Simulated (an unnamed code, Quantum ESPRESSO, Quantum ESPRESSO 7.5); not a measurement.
## Charging Pb(111), 4 layers, one monolayer of F on fcc sites

Wanted: the capacitance of Pb(111), 4 layers, one monolayer of F on fcc sites by the effective screening medium.

Calculated with Quantum ESPRESSO 7.5; plane-wave DFT, PBE, GBRV ultrasoft pseudopotentials (geometry by the unnamed code with PAW datasets; geometry under PBE).

### Step 1. Starting point

The cell holds 5 atoms: 4 Pb and 1 F. Its edges and angles: a = 3.500 Å, b = 3.500 Å, c = 26.574 Å, α = 90.0°, β = 90.0°, γ = 60.0°. It derives from Pb. Vacuum lies along c.

This run has no spin polarisation although its electron count is odd. A spin-polarised state was not tried and may lie lower.

### Step 2. Geometry from the unnamed code

The geometry comes first, from a plane-wave PAW code, so that the later runs on this slab share one structure.

input.yaml

```yaml
crystal:
  lattice:
    - [3.5001785669, 0.0, 0.0]
    - [1.7500892834, 3.0312435567, 0.0]
    - [0.0, 0.0, 26.5736514975]
  atoms:
    - { symbol: Pb, position: [0.0, 0.0, 0.2935238313] }
    - { symbol: Pb, position: [0.3333333333, 0.3333333333, 0.4010696021] }
    - { symbol: Pb, position: [0.6666666667, 0.6666666667, 0.5086153729] }
    - { symbol: Pb, position: [0.0, 0.0, 0.6161611436] }
    - { symbol: F, position: [0.3333333333, 0.3333333333, 0.6427704631] }
kpoints:
  mp_grid: { grid: [12, 12, 1] }
hamiltonian:
  xc: pbe
scf:
  occupations: { method: fermi_dirac, width: 0.1 }
  convergence: { dr2_threshold: 1.0e-08 }
efield:
  axis: 3
  dipole_correction: true
  ramp_position: 0.97
  ramp_width: 0.04
relax:
  f_tol: 0.01
  constraints: [{ sites: [0, 1] }]
output:
  write_potential: true
  write_density: true
  volumetric_format: npy
```

Launch:

```console
$ dft run input.yaml --threads 4 --pin off --max-ram 8192MiB --backend cpu --events-out ev --progress --plain --runs-dir out
```

Numbers of over 12 decimals in the logs are rounded to 6 here.

The log of the run:

```text
Engine: dft, aarch64-unknown-linux-gnu
Pseudopotentials: kind: paw
Pseudopotential: Pb, paw, valence charge 14, recommended cutoff 420 eV (normal), Pb.paw
Pseudopotential: F, paw, valence charge 7, recommended cutoff 420 eV (normal), F.paw
Functional definition: PBE
  parameter kappa = 0.804
  parameter beta = 0.066725
  exchange = pbe_x(kappa = kappa, mu = beta*pi^2/3)
  correlation = pbe_c(beta = beta)
Crystal: 5 atoms, lattice volume = 281.944 Å³
Basis set: ecut = 420 eV, 5471 PW (Γ), exchange–correlation on 48×48×360 points (8 copies of the dense FFT grid, shifted against one another)
Bands: 38, of which v1, the nominal top of the filled ones, is band 32 counted from 1 (31 counted from 0)
Symmetry: 6 space group operations
Space group: P3m1 (ITA 156), of the structure as read, at distance tolerance 6.6e-5 Å
k-points: 19 of 144 (time reversal used)
Non-local potential: Pb, projectors of the file, l = 0: 2, l = 1: 2, l = 2: 2, l = 3: 2
Non-local potential: F, projectors of the file, l = 0: 2, l = 1: 2, l = 2: 1
PAW form: soft (Blöchl's): semilocal exchange-correlation on the pseudo side does not see the compensation charge
PAW one-centre angular grid: Pb, 590 points (default); XC on 64 Gauss nodes
PAW one-centre angular grid: F, 110 points (default); XC on 64 Gauss nodes
Initial density: superposition of atomic densities (neutral atoms: chi_scale 0, normalization atom), corrected by the library's trained network
Initial wavefunctions: pseudopotential atomic-orbital guess
Functional: x = pbe(κ = 0.804, μ = 0.219515), c = pbe(β = 0.066725)
SCF iter   1: F=—  HF=-48432.392469 eV  |F-HF|=—  |Δ(HF+E_count)|=         —  Δρ=5.18e-3  dr2=2.56e0  ethr=1.77e-3  p=0.102 e·Å  D=6.56e-2 V/Å  ΔV_dip=-1.74 eV  dr2_dipole=1.52e0  V_vac-E_F(+/−)=2.19/3.93 eV  ⟨swp⟩=9.5  Hψ=3904  notcnv=0
efield: sawtooth ramp at fractional position 0.9700 (set: `efield.ramp_position`, or a place that a band, a saddle search or an elastic batch's reference lends), width 0.0400; the density the first Hamiltonian is built on has a dipole p = 0.102 e·Å; the dipole correction subtracts the counter field D = 6.56e-2 V/Å, which shifts the + side's vacuum level by -1.74 eV against the − side's; the planar-averaged density in the ramp window peaks in size at 2.6e-5 e/Å³
preconditioner: auto → LDOS  [insulator: Δε(μ)=0.272 eV  Ē_g=15.611 eV  σ=0.100 eV  W_gap=0.58  n_scr=34 (ndim 8)  ℏωp=17.3 eV  f_vac=0.524  D(μ)=1.28/eV (n_scr^D=6)  ε∞_Penn≈2.2  β→1.0]
SCF iter   2: F=—  HF=-48432.366753 eV  |F-HF|=—  |Δ(HF+E_count)|=   2.57e-2  Δρ=5.20e-3  dr2=1.57e0  ethr=1.77e-3  p=-0.000 e·Å  D=-2.20e-4 V/Å  ΔV_dip=0.01 eV  dr2_dipole=8.73e-1  V_vac-E_F(+/−)=3.61/3.61 eV  ⟨swp⟩=3.0  Hψ=1032  notcnv=0  defer=6
SCF iter   3: F=—  HF=-48432.294064 eV  |F-HF|=—  |Δ(HF+E_count)|=   7.27e-2  Δρ=9.14e-4  dr2=3.44e-2  ethr=1.77e-3  p=0.039 e·Å  D=2.49e-2 V/Å  ΔV_dip=-0.66 eV  dr2_dipole=1.89e-2  V_vac-E_F(+/−)=3.12/3.78 eV  ⟨swp⟩=2.2  Hψ=919  notcnv=0  defer=3
SCF iter   4: F=—  HF=-48432.293407 eV  |F-HF|=—  |Δ(HF+E_count)|=   6.57e-4  Δρ=1.83e-4  dr2=2.62e-4  ethr=5.47e-5  p=0.050 e·Å  D=3.22e-2 V/Å  ΔV_dip=-0.85 eV  dr2_dipole=9.07e-5  V_vac-E_F(+/−)=2.99/3.85 eV  ⟨swp⟩=1.5  Hψ=780  notcnv=0  defer=4
SCF iter   5: F=—  HF=-48432.293468 eV  |F-HF|=—  |Δ(HF+E_count)|=   6.08e-5  Δρ=8.44e-5  dr2=1.04e-4  ethr=4.16e-7  p=0.048 e·Å  D=3.10e-2 V/Å  ΔV_dip=-0.82 eV  dr2_dipole=9.44e-7  V_vac-E_F(+/−)=3.02/3.84 eV  ⟨swp⟩=2.0  Hψ=1298  notcnv=0  defer=4
SCF iter   6: F=—  HF=-48432.293461 eV  |F-HF|=—  |Δ(HF+E_count)|=   6.53e-6  Δρ=2.87e-5  dr2=1.31e-5  ethr=1.66e-7  p=0.049 e·Å  D=3.14e-2 V/Å  ΔV_dip=-0.83 eV  dr2_dipole=2.60e-7  V_vac-E_F(+/−)=3.02/3.85 eV  ⟨swp⟩=2.1  Hψ=1116  notcnv=0  defer=4
SCF iter   7: F=—  HF=-48432.293435 eV  |F-HF|=—  |Δ(HF+E_count)|=   2.62e-5  Δρ=7.96e-6  dr2=7.60e-7  ethr=2.08e-8  p=0.049 e·Å  D=3.14e-2 V/Å  ΔV_dip=-0.83 eV  dr2_dipole=2.63e-7  V_vac-E_F(+/−)=3.02/3.85 eV  ⟨swp⟩=2.1  Hψ=797  notcnv=0  defer=4
SCF iter   8: F=—  HF=-48432.293470 eV  |F-HF|=—  |Δ(HF+E_count)|=   3.45e-5  Δρ=2.31e-6  dr2=2.88e-8  ethr=1.21e-9  p=0.049 e·Å  D=3.14e-2 V/Å  ΔV_dip=-0.83 eV  dr2_dipole=1.09e-10  V_vac-E_F(+/−)=3.02/3.85 eV  ⟨swp⟩=2.3  Hψ=1004  notcnv=0  defer=4
SCF iter   9: F=-48432.293470 eV  HF=-48432.293470 eV  |F-HF|=7.06e-9  |Δ(HF+E_count)|=   8.93e-9  Δρ=7.88e-7  dr2=5.18e-9  ethr=1.59e-11  p=0.049 e·Å  D=3.14e-2 V/Å  ΔV_dip=-0.83 eV  dr2_dipole=8.91e-11  V_vac-E_F(+/−)=3.02/3.85 eV  ⟨swp⟩=9.8  Hψ=5387  notcnv=0
SCF 1 converged in 9 iterations: F = -48432.293470 eV  dr2 = 5.18e-9
  greatest PAW one-centre occupation: 0.983 electrons in one spin orbital (limit 2), on the Pb atom at site 3 (counted from 0), in its partial waves of l = 2
relax step   1: F+E_penalty+E_count = -48432.29346971 eV  Δ(F+E_penalty+E_count) = +0.000e0 eV  max|allowed force component| = 3.562e0 eV/Å  Δτ_max = 0.0000 Å  (9 SCF iters, accepted)
Initial density: handed on by an earlier stage of this run
Initial wavefunctions: those handed on with the density
iter 1 solved again at ethr=1.53e-3 eV; its pass at ethr=3.10e-3 eV (dr2=9.63e-1 eV) is discarded
SCF iter   1: F=—  HF=-48433.352484 eV  |F-HF|=—  |Δ(HF+E_count)|=         —  Δρ=6.39e-3  dr2=9.74e-1  ethr=1.53e-3  p=0.049 e·Å  D=3.14e-2 V/Å  ΔV_dip=-0.83 eV  dr2_dipole=5.26e-1  V_vac-E_F(+/−)=3.13/3.96 eV  ⟨swp⟩=1.1  Hψ=3433  notcnv=0  defer=1
efield: sawtooth ramp at fractional position 0.9700 (set: `efield.ramp_position`, or a place that a band, a saddle search or an elastic batch's reference lends), width 0.0400; the density the first Hamiltonian is built on has a dipole p = 0.049 e·Å; the dipole correction subtracts the counter field D = 3.14e-2 V/Å, which shifts the + side's vacuum level by -0.83 eV against the − side's; the planar-averaged density in the ramp window peaks in size at 1.2e-6 e/Å³
preconditioner: auto → LDOS  [metal: Δε(μ)=0.121 eV  Ē_g=15.544 eV  σ=0.100 eV  W_gap=0.27  n_scr=34 (ndim 8)  ℏωp=17.3 eV  f_vac=0.525  D(μ)=1.69/eV (n_scr^D=8)  β→1.0]
SCF iter   2: F=—  HF=-48433.280092 eV  |F-HF|=—  |Δ(HF+E_count)|=   7.24e-2  Δρ=4.47e-3  dr2=1.97e-1  ethr=1.53e-3  p=-0.045 e·Å  D=-2.88e-2 V/Å  ΔV_dip=0.76 eV  dr2_dipole=7.46e-2  V_vac-E_F(+/−)=4.58/3.82 eV  ⟨swp⟩=3.6  Hψ=1427  notcnv=0  defer=4
SCF iter   3: F=—  HF=-48433.258416 eV  |F-HF|=—  |Δ(HF+E_count)|=   2.17e-2  Δρ=1.09e-3  dr2=6.14e-3  ethr=3.12e-4  p=-0.022 e·Å  D=-1.44e-2 V/Å  ΔV_dip=0.38 eV  dr2_dipole=6.58e-4  V_vac-E_F(+/−)=4.24/3.85 eV  ⟨swp⟩=2.1  Hψ=1542  notcnv=0  defer=6
[...]
SCF iter   9: F=-48433.604979 eV  HF=-48433.604979 eV  |F-HF|=2.68e-9  |Δ(HF+E_count)|=   4.17e-8  Δρ=6.96e-7  dr2=1.46e-9  ethr=1.59e-11  p=-0.115 e·Å  D=-7.41e-2 V/Å  ΔV_dip=1.97 eV  dr2_dipole=8.73e-11  V_vac-E_F(+/−)=5.83/3.86 eV  ⟨swp⟩=10.1  Hψ=5354  notcnv=0
SCF 3 converged in 9 iterations: F = -48433.604979 eV  dr2 = 1.46e-9
  greatest PAW one-centre occupation: 0.982 electrons in one spin orbital (limit 2), on the Pb atom at site 3 (counted from 0), in its partial waves of l = 2
relax step   3: F+E_penalty+E_count = -48433.60497887 eV  Δ(F+E_penalty+E_count) = -3.476e-1 eV  max|allowed force component| = 4.483e-1 eV/Å  Δτ_max = 0.1948 Å  (9 SCF iters, accepted)
[...]
relax step   4: F+E_penalty+E_count = -48433.69534001 eV  Δ(F+E_penalty+E_count) = -9.036e-2 eV  max|allowed force component| = 1.963e-1 eV/Å  Δτ_max = 0.1948 Å  (8 SCF iters, accepted)
[...]
relax step   5: F+E_penalty+E_count = -48433.74339632 eV  Δ(F+E_penalty+E_count) = -4.806e-2 eV  max|allowed force component| = 8.336e-2 eV/Å  Δτ_max = 0.1950 Å  (8 SCF iters, accepted)
[...]
relax step   6: F+E_penalty+E_count = -48433.76331440 eV  Δ(F+E_penalty+E_count) = -1.992e-2 eV  max|allowed force component| = 2.516e-2 eV/Å  Δτ_max = 0.2000 Å  (8 SCF iters, accepted)
SCF iter   1: F=—  HF=-48433.765572 eV  |F-HF|=—  |Δ(HF+E_count)|=         —  Δρ=1.40e-3  dr2=5.28e-3  ethr=9.08e-5  p=-0.135 e·Å  D=-8.68e-2 V/Å  ΔV_dip=2.31 eV  dr2_dipole=3.22e-4  V_vac-E_F(+/−)=6.15/3.85 eV  ⟨swp⟩=4.2  Hψ=2102  notcnv=0  defer=6
efield: sawtooth ramp at fractional position 0.9700 (set: `efield.ramp_position`, or a place that a band, a saddle search or an elastic batch's reference lends), width 0.0400; the density the first Hamiltonian is built on has a dipole p = -0.135 e·Å; the dipole correction subtracts the counter field D = -8.68e-2 V/Å, which shifts the + side's vacuum level by +2.31 eV against the − side's; the planar-averaged density in the ramp window peaks in size at 5.1e-7 e/Å³
preconditioner: auto → LDOS  [metal: Δε(μ)=0.057 eV  Ē_g=15.673 eV  σ=0.100 eV  W_gap=0.14  n_scr=34 (ndim 8)  ℏωp=17.6 eV  f_vac=0.498  D(μ)=1.90/eV (n_scr^D=8)  β→1.0]
SCF iter   2: F=—  HF=-48433.764822 eV  |F-HF|=—  |Δ(HF+E_count)|=   7.49e-4  Δρ=5.90e-4  dr2=2.93e-3  ethr=8.39e-6  p=-0.138 e·Å  D=-8.89e-2 V/Å  ΔV_dip=2.36 eV  dr2_dipole=9.89e-4  V_vac-E_F(+/−)=6.22/3.86 eV  ⟨swp⟩=2.1  Hψ=1473  notcnv=0  defer=6
SCF iter   3: F=—  HF=-48433.764392 eV  |F-HF|=—  |Δ(HF+E_count)|=   4.31e-4  Δρ=1.15e-4  dr2=1.90e-4  ethr=4.66e-6  p=-0.137 e·Å  D=-8.81e-2 V/Å  ΔV_dip=2.34 eV  dr2_dipole=7.16e-5  V_vac-E_F(+/−)=6.19/3.85 eV  ⟨swp⟩=2.0  Hψ=1268  notcnv=0  defer=6
SCF iter   4: F=—  HF=-48433.764401 eV  |F-HF|=—  |Δ(HF+E_count)|=   9.05e-6  Δρ=1.38e-4  dr2=6.01e-5  ethr=3.02e-7  p=-0.137 e·Å  D=-8.79e-2 V/Å  ΔV_dip=2.34 eV  dr2_dipole=7.48e-7  V_vac-E_F(+/−)=6.18/3.85 eV  ⟨swp⟩=2.3  Hψ=1337  notcnv=0  defer=6
SCF iter   5: F=—  HF=-48433.764361 eV  |F-HF|=—  |Δ(HF+E_count)|=   4.00e-5  Δρ=1.77e-5  dr2=1.48e-6  ethr=9.54e-8  p=-0.137 e·Å  D=-8.81e-2 V/Å  ΔV_dip=2.34 eV  dr2_dipole=4.76e-7  V_vac-E_F(+/−)=6.19/3.85 eV  ⟨swp⟩=2.1  Hψ=1319  notcnv=0  defer=6
SCF iter   6: F=—  HF=-48433.764394 eV  |F-HF|=—  |Δ(HF+E_count)|=   3.36e-5  Δρ=5.17e-6  dr2=6.10e-8  ethr=2.35e-9  p=-0.137 e·Å  D=-8.81e-2 V/Å  ΔV_dip=2.34 eV  dr2_dipole=1.50e-9  V_vac-E_F(+/−)=6.19/3.85 eV  ⟨swp⟩=2.6  Hψ=1369  notcnv=0  defer=6
SCF iter   7: F=—  HF=-48433.764395 eV  |F-HF|=—  |Δ(HF+E_count)|=   1.16e-7  Δρ=2.32e-6  dr2=2.52e-8  ethr=1.59e-11  p=-0.137 e·Å  D=-8.81e-2 V/Å  ΔV_dip=2.34 eV  dr2_dipole=8.32e-9  V_vac-E_F(+/−)=6.19/3.85 eV  ⟨swp⟩=10.7  Hψ=5615  notcnv=0
SCF iter   8: F=-48433.764395 eV  HF=-48433.764395 eV  |F-HF|=6.18e-10  |Δ(HF+E_count)|=  8.73e-11  Δρ=5.72e-7  dr2=9.89e-10  ethr=1.59e-11  p=-0.137 e·Å  D=-8.81e-2 V/Å  ΔV_dip=2.34 eV  dr2_dipole=2.15e-10  V_vac-E_F(+/−)=6.19/3.85 eV  ⟨swp⟩=7.8  Hψ=5009  notcnv=0
SCF 7 converged in 8 iterations: F = -48433.764395 eV  dr2 = 9.89e-10
relax step   7: F+E_penalty+E_count = -48433.76439453 eV  Δ(F+E_penalty+E_count) = -1.080e-3 eV  max|allowed force component| = 6.557e-3 eV/Å  Δτ_max = 0.0552 Å  (8 SCF iters, accepted)
NSCF: frozen V_eff on 19 k-points
the band table was solved once a step of the walk had ended and its energy, with any forces and stress, was formed, with the checks that follow a solve (3339 applications of the Hamiltonian). They found nothing against the state; the energy, forces and stress were not computed again (output.eigenvalues in the input reference)
WARN: The output density's exchange-correlation potential varies sharply where the density is thin. Do not read a vacuum level from v_tot or v_xc, or from such a field of the output density. On a cell that repeats whose density bears no net charge and no dipole along the vacuum's axis use v_es (v_loc + v_h of the components); under efield.dipole_correction with no amplitude use v_es + v_field, which holds any externa [...]
SCF converged after 8 iterations
Free energy (F): -48433.764395 eV
Harris-Foulkes:  -48433.764395 eV  (|F-HF|=6.18e-10)
Internal energy: -48433.698470 eV  (E = F + TS)
E sigma→0 (E₀):  -48433.731432 eV
Entropy (-TS):   -0.065924 eV (-13.185 meV/atom)
Fermi energy:    2.122658 eV
Dipole field:    D = -0.088102 V/Å  (p = -0.137273 e·Å, saw-weighted, corrected)
Work function:   Φ+ = 6.1875 eV   Φ− = 3.8463 eV
Levels:          The Fermi level and band energies are counted from a zero that moves with the ramp; work functions are not
--- Per-component energies (eV) ---
  E_band       = -696.268685
  E_kinetic    = 1358.680692
  E_local      = -45656.796783  (includes V_loc(G=0)·N_el)
  E_nonlocal   = 1471.986074
  E_hartree    = 22081.694035
  E_xc         = -962.004709
  E_vxc        = -630.796559  (∫ρ·V_xc dr)
  E_paw        = -41820.884554  (= ΣΔE_a)
  E_vpaw       = -1401.874320  (= ΣTr[D̂ρ^β])
  E_aug_tail   = 0.002230  (compensation charges beyond the density's cutoff)
  E_efield     = 0.006047  (sawtooth field / dipole correction)
  E_vefield    = -0.857699  (∫n·V_field dr)
  E_ewald      = 15093.618499
  E_smearing   = -0.065924  (= −TS)
  E_closure    = -0.000000  (closes the sum)
  Σ components = -48433.764395   (vs F -48433.764395, Δ=0.00e0)
--- Forces (eV/Å), atoms counted from 1 ---
  atom   1  Pb     0.00000000     0.00000000     0.01737131
  atom   2  Pb    -0.00000000    -0.00000000    -0.01948756
  atom   3  Pb    -0.00000000    -0.00000000    -0.00125866
  atom   4  Pb    -0.00000000    -0.00000000     0.00655706
  atom   5  F      0.00000000     0.00000000    -0.00316148
  max |Σ_I F_I| component: 2.07e-5 eV/Å
--- Band table (eV; the first three rows and the last of 19) ---
  k-point 0: bands = [... 28 lower, -0.8820, 1.1551, 3.5426, 5.4408, 6.4363, 7.6020, 8.0820, 8.0877, ... 2 higher]
  k-point 1: bands = [... 28 lower, -0.7531, 1.2848, 3.6466, 5.5360, 6.4902, 6.7732, 7.3176, 7.6154, ... 2 higher]
  k-point 2: bands = [... 28 lower, -0.3916, 1.6197, 3.8000, 4.6650, 5.1568, 5.7793, 6.1313, 6.6630, ... 2 higher]
  k-point 18: bands = [... 28 lower, -0.0206, 0.2012, 0.2054, 1.1035, 1.3013, 1.4601, 2.1495, 3.1306, ... 2 higher]
--- Relaxed structure (7 steps of the walk, 7 accepted, 0 SCFs on fresh bases) ---
  F+E_penalty+E_count = -48433.76439453 eV   max|allowed force component| = 6.557e-3 eV/Å
  atoms:
    - { symbol: Pb, position: [-1.4802973661453342e-17, -1.4802973661453342e-17, 0.2935238313] }
    - { symbol: Pb, position: [0.333333, 0.333333, 0.4010696021] }
    - { symbol: Pb, position: [0.666667, 0.666667, 0.513746] }
    - { symbol: Pb, position: [-1.4802973661453336e-17, -1.4802973661453355e-17, 0.629270] }
    - { symbol: F, position: [0.333333, 0.333333, 0.681708] }
```

The job ended after 32 s (4 threads of Arm Neoverse V2, shared host; peak memory 0.61 GiB).

Step by step:

| step | energy less that of the first step (eV) | largest force component (eV/Å) |
| --- | --- | --- |
| 1 | 0.0000 | 3.5615 |
| 2 | -0.9640 | 2.2610 |
| 3 | -1.3115 | 0.4483 |
| 4 | -1.4019 | 0.1963 |
| 5 | -1.4499 | 0.0834 |
| 6 | -1.4698 | 0.0252 |
| 7 | -1.4709 | 0.0066 |

The atoms that moved most (Å):

| atom | dx | dy | dz | length |
| --- | --- | --- | --- | --- |
| F5 | 0.000 | 0.000 | 1.035 | 1.035 |
| Pb4 | 0.000 | 0.000 | 0.348 | 0.348 |
| Pb3 | 0.000 | 0.000 | 0.136 | 0.136 |

The relaxed structure:

```xyz
5
Lattice="3.5002 0.0000 0.0000 1.7501 3.0312 0.0000 0.0000 0.0000 26.5737" Properties=species:S:1:pos:R:3
Pb    0.0000    0.0000    7.8000
Pb    1.7501    1.0104   10.6579
Pb    3.5002    2.0208   13.6521
Pb    0.0000    0.0000   16.7220
F     1.7501    1.0104   18.1155
```

The relaxation lowers the energy by 294 meV an atom. Held were the atoms numbered 1 and 2; the forces quoted are those on the free ones.

Numbers from this step:

- free energy: -48433.7644 eV
- energy at zero smearing: -48433.7314 eV
- smearing term TS: 0.06592 eV
- Fermi energy: 2.123 eV
- symmetry operations: 6
- work function of the upper face: 6.187 eV
- work function of the lower face: 3.846 eV
- dipole along the normal: -0.1373 e·Å

[end of part 1 of 6]

[Logs are printed without paths, hosts, clocks, repeated set-up lines and the standing remarks that a program may print on its own settings, such as how far it seeks lower states.]

[Hosts, paths, dates, database ids (printed as entryN), source tags and the programs' standing remarks are cut or masked in the printed files.]

[Maps of the electrostatic potential energy from the unnamed code leave out the sawtooth potential of an applied field or a dipole correction, so their vacuum need not be flat; planar profiles and work functions include it.]
